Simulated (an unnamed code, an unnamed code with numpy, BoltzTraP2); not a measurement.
# KBeBr3 (invented, started as perovskite): deformation potentials from strained cells, part 2 of 2

Wanted: volume and shear deformation potentials of KBeBr3 (invented, started as perovskite), with elastic constants from the same runs. The cell was relaxed beforehand at this level; its volume lies 2.4 % over that of the starting entry.

unnamed code; DFT LDA, scalar-relativistic, plane waves, PAW.

So far. Step 6 (Strained cell: along z, +0.5 %): At this level the gap is 1.05 eV on the k-mesh of the self-consistent run, which can miss the band edges. Step 7 (Strained cell: along z, -0.5 %): The run ends at a pressure of 0.22 GPa.

### 8. Strained cell: shear along [111], +0.5 %

A shear along [111] gives the trigonal potential and C44.

The cell differs from the one that the last finished run ended in (c 4.834 → 4.858 Å, α 90.0 → 89.4°, β 90.0 → 89.4°, γ 90.0 → 89.4°).

Contents of input.yaml:

```yaml
crystal:
  lattice:
    - [4.8582781118, 0.0242913906, 0.0242913906]
    - [0.0242913906, 4.8582781118, 0.0242913906]
    - [0.0242913906, 0.0242913906, 4.8582781118]
  atoms:
    - { symbol: K, position: [0.0, 0.0, 0.0] }
    - { symbol: Be, position: [0.5, 0.5, 0.5] }
    - { symbol: Br, position: [0.5, 0.5, 0.0] }
    - { symbol: Br, position: [0.5, 0.0, 0.5] }
    - { symbol: Br, position: [0.0, 0.5, 0.5] }
kpoints:
  mp_grid: { grid: [4, 4, 4] }
hamiltonian:
  xc: lda
scf:
  occupations: { method: gaussian, width: 0.01 }
  n_extra_bands: 9
output:
  forces: true
  stress: true
  eigenvalues: true
  eigenstates: { kpoints: [[0.0, 0.0, 0.0], [0.5, 0.5, 0.5]] }
  write_potential: true
  volumetric_format: npy
```

Started as:

```bash
dft run input.yaml --threads 4 --pin off --max-ram 9216MiB --backend cpu --events-out ev --progress --plain --runs-dir out
```

Numbers of over 12 decimals in the logs are rounded to 6 here.

Log:

```text
[...]
Crystal: 5 atoms, lattice volume = 114.661 Å³
Basis set: ecut = 420 eV, 2241 PW (Γ)
Bands: 25, of which v1, the nominal top of the filled ones, is band 16 counted from 1 (15 counted from 0)
Symmetry: 12 space group operations
[...]
k-points: 13 of 64
[...]
k-point 0: bands = [... 12 lower, 3.3010, 3.7063, 3.8096, 3.8096, 5.5709, 8.8247, 9.8365, 9.8365, ... 5 higher]
  k-point 1: bands = [... 12 lower, 2.9620, 3.0068, 3.5301, 3.6375, 6.5872, 9.8234, 10.4040, 10.7967, ... 5 higher]
  k-point 2: bands = [... 12 lower, 2.6017, 2.7448, 3.4155, 3.5398, 8.6927, 9.1086, 10.8417, 11.7979, ... 5 higher]
  k-point 12: bands = [... 12 lower, 3.4615, 4.4989, 4.5105, 4.5105, 8.2671, 8.2671, 8.3232, 9.4040, ... 5 higher]
[key lines of the parts left out:]
SCF converged after 6 iterations
Free energy (F): -9671.436500 eV
Fermi energy:    5.040722 eV
P = ⅓ Tr σ = 0.0180 GPa (0.180 kbar)
```

Run time: 1.1 s. Hardware: 4 threads of Arm Neoverse V2, shared host; peak memory 0.36 GiB; 3.3 s of CPU time.

From the run's Fermi level; bands 1 to 16 are filled. Levels at the listed points:

| k1 | k2 | k3 | band 14 (eV) | band 15 (eV) | band 16 (eV) | band 17 (eV) | band 18 (eV) | band 19 (eV) |
| --- | --- | --- | --- | --- | --- | --- | --- | --- |
| 0 | 0 | 0 | -1.334 | -1.231 | -1.231 | 0.5302 | 3.784 | 4.796 |
| 0.5 | 0.5 | 0.5 | -0.5418 | -0.5303 | -0.5303 | 3.226 | 3.226 | 3.282 |

The run ends at a pressure of 0.02 GPa.

### 9. Strained cell: shear along [111], -0.5 %

The same strain reversed: the difference of the two runs gives the linear term.

The cell differs from the one that the last finished run ended in (α 89.4 → 90.6°, β 89.4 → 90.6°, γ 89.4 → 90.6°).

input.yaml, as its differences from that of step 8:

```diff
@@ -2,5 +2,5 @@
   lattice:
-    - [4.8582781118, 0.0242913906, 0.0242913906]
-    - [0.0242913906, 4.8582781118, 0.0242913906]
-    - [0.0242913906, 0.0242913906, 4.8582781118]
+    - [4.8582781118, -0.0242913906, -0.0242913906]
+    - [-0.0242913906, 4.8582781118, -0.0242913906]
+    - [-0.0242913906, -0.0242913906, 4.8582781118]
   atoms:
```

Log:

```text
[...]
Crystal: 5 atoms, lattice volume = 114.661 Å³
Basis set: ecut = 420 eV, 2241 PW (Γ)
Bands: 25, of which v1, the nominal top of the filled ones, is band 16 counted from 1 (15 counted from 0)
Symmetry: 12 space group operations
[...]
k-points: 13 of 64
[...]
k-point 0: bands = [... 12 lower, 3.2682, 3.7456, 3.7456, 3.8367, 5.5709, 8.8248, 9.8364, 9.8364, ... 5 higher]
  k-point 1: bands = [... 12 lower, 2.9761, 3.0007, 3.5310, 3.6367, 6.5872, 9.8234, 10.4040, 10.7966, ... 5 higher]
  k-point 2: bands = [... 12 lower, 2.6018, 2.7448, 3.4158, 3.5395, 8.6927, 9.1085, 10.8418, 11.7980, ... 5 higher]
  k-point 12: bands = [... 12 lower, 3.4614, 4.5041, 4.5041, 4.5117, 8.2471, 8.3051, 8.3051, 9.4040, ... 5 higher]
[key lines of the parts left out:]
SCF converged after 6 iterations
Free energy (F): -9671.436523 eV
Fermi energy:    5.041309 eV
P = ⅓ Tr σ = 0.0179 GPa (0.179 kbar)
```

It took 1 s on 4 threads; peak memory 0.36 GiB.

From the run's Fermi level; bands 1 to 16 are filled. Levels at the listed points:

| k1 | k2 | k3 | band 14 (eV) | band 15 (eV) | band 16 (eV) | band 17 (eV) | band 18 (eV) | band 19 (eV) |
| --- | --- | --- | --- | --- | --- | --- | --- | --- |
| 0 | 0 | 0 | -1.296 | -1.296 | -1.205 | 0.5296 | 3.783 | 4.795 |
| 0.5 | 0.5 | 0.5 | -0.5372 | -0.5372 | -0.5296 | 3.206 | 3.264 | 3.264 |

The run ends at a pressure of 0.02 GPa.

### 10. Deformation potentials

Levels of different cells share no zero. Differences between bands need none; single edges are taken against the potential at the nuclei and a deep semicore band.

This step: DFT LDA, scalar-relativistic, plane waves, PAW (unnamed code with numpy post-processing).

This step gave:

```yaml
bulk_modulus: 42.7 GPa
conduction_volume_potential: -1.726 eV, from the deepest semicore band
valence_volume_potential: -0.603 eV, from the deepest semicore band
c11: 58.6 GPa
c12: 34.7 GPa
c44: 32.2 GPa
effective_acoustic_potentials: 1.73 eV, electrons, as the scattering model takes them: the volume part, with a shear part where a uniaxial potential or b and d were obtained; below cubic symmetry the r.m.s. over the strain directions that were run, each counted once
volume_deformation_potential_of_the_gap: -1.123 eV, dE_gap/dlnV
pressure_coefficient_of_the_gap: 26.3 meV/GPa
```

Central differences at +-0.005; hydro per unit volume strain; trig: xy = yz = xz; mean over a degenerate set; potential at the nuclei: smooth potential under a Gaussian of 0.2 Å, mean over atoms; neither reference gives absolute potentials. Deformation, by row:

| strain | band | point | kx (Å⁻¹) | ky (Å⁻¹) | kz (Å⁻¹) | dE/d(strain), from the electrostatic potential at the nuclei (eV) | the same from the deepest semicore band (eV) | lowest branch less the mean (eV) | highest branch less the mean (eV) |
| --- | --- | --- | --- | --- | --- | --- | --- | --- | --- |
| hydro | conduction | Γ | 0 | 0 | 0 | -1.994 | -1.726 | - | - |
| hydro | valence | R | -0.647 | -0.647 | -0.647 | -0.871 | -0.603 | 0 | 0 |
| zz | conduction | Γ | 0 | 0 | 0 | -1.997 | -1.73 | - | - |
| zz | valence | R | -0.647 | -0.647 | -0.647 | -0.87 | -0.604 | -1.336 | 2.672 |
| trig | conduction | Γ | 0 | 0 | 0 | 0.004 | 0.006 | - | - |
| trig | valence | R | -0.647 | -0.647 | -0.647 | 0.001 | 0.002 | -1.28 | 0.64 |

One per cent more volume, by uniform scaling, moves the gap of 1.07 eV by -11 meV.

### 11. What came out

```json
{
 "bulk modulus": "42.7 GPa",
 "conduction volume potential": "-1.726 eV, from the deepest semicore band",
 "valence volume potential": "-0.603 eV, from the deepest semicore band",
 "C11": "58.6 GPa",
 "C12": "34.7 GPa",
 "C44": "32.2 GPa",
 "effective acoustic potentials": "1.73 eV, electrons, as the scattering model takes them: the volume part, with a shear part where a uniaxial potential or b and d were obtained; below cubic symmetry the r.m.s. over the strain directions that were run, each counted once",
 "volume deformation potential of the gap": "-1.123 eV, dE_gap/dlnV",
 "pressure coefficient of the gap": "26.3 meV/GPa"
}
```

**Reading.** The gap changes by -1.12 eV per unit of uniform volume strain, and by 26 meV per GPa of hydrostatic pressure. Uniform shrinking of the cell opens the gap. Differences between bands need no reference. Shifts of a single edge depend on the reference, and neither one used here is absolute. Spin–orbit coupling is left out, which can shift and split bands of the heavier elements. The structure was built on a prototype and is not known to exist; its stability against other structures was not tested. A zone-centre mode is imaginary: this structure is unstable and would distort.

[Launcher and loader lines and one remark on files are left out of these logs.]

[Logs are printed without paths, hosts, clocks, repeated set-up lines and the standing remarks that a program may print on its own settings, such as how far it seeks lower states.]

[Hosts, paths, dates, database ids (printed as entryN), source tags and the programs' standing remarks are cut or masked in the printed files.]
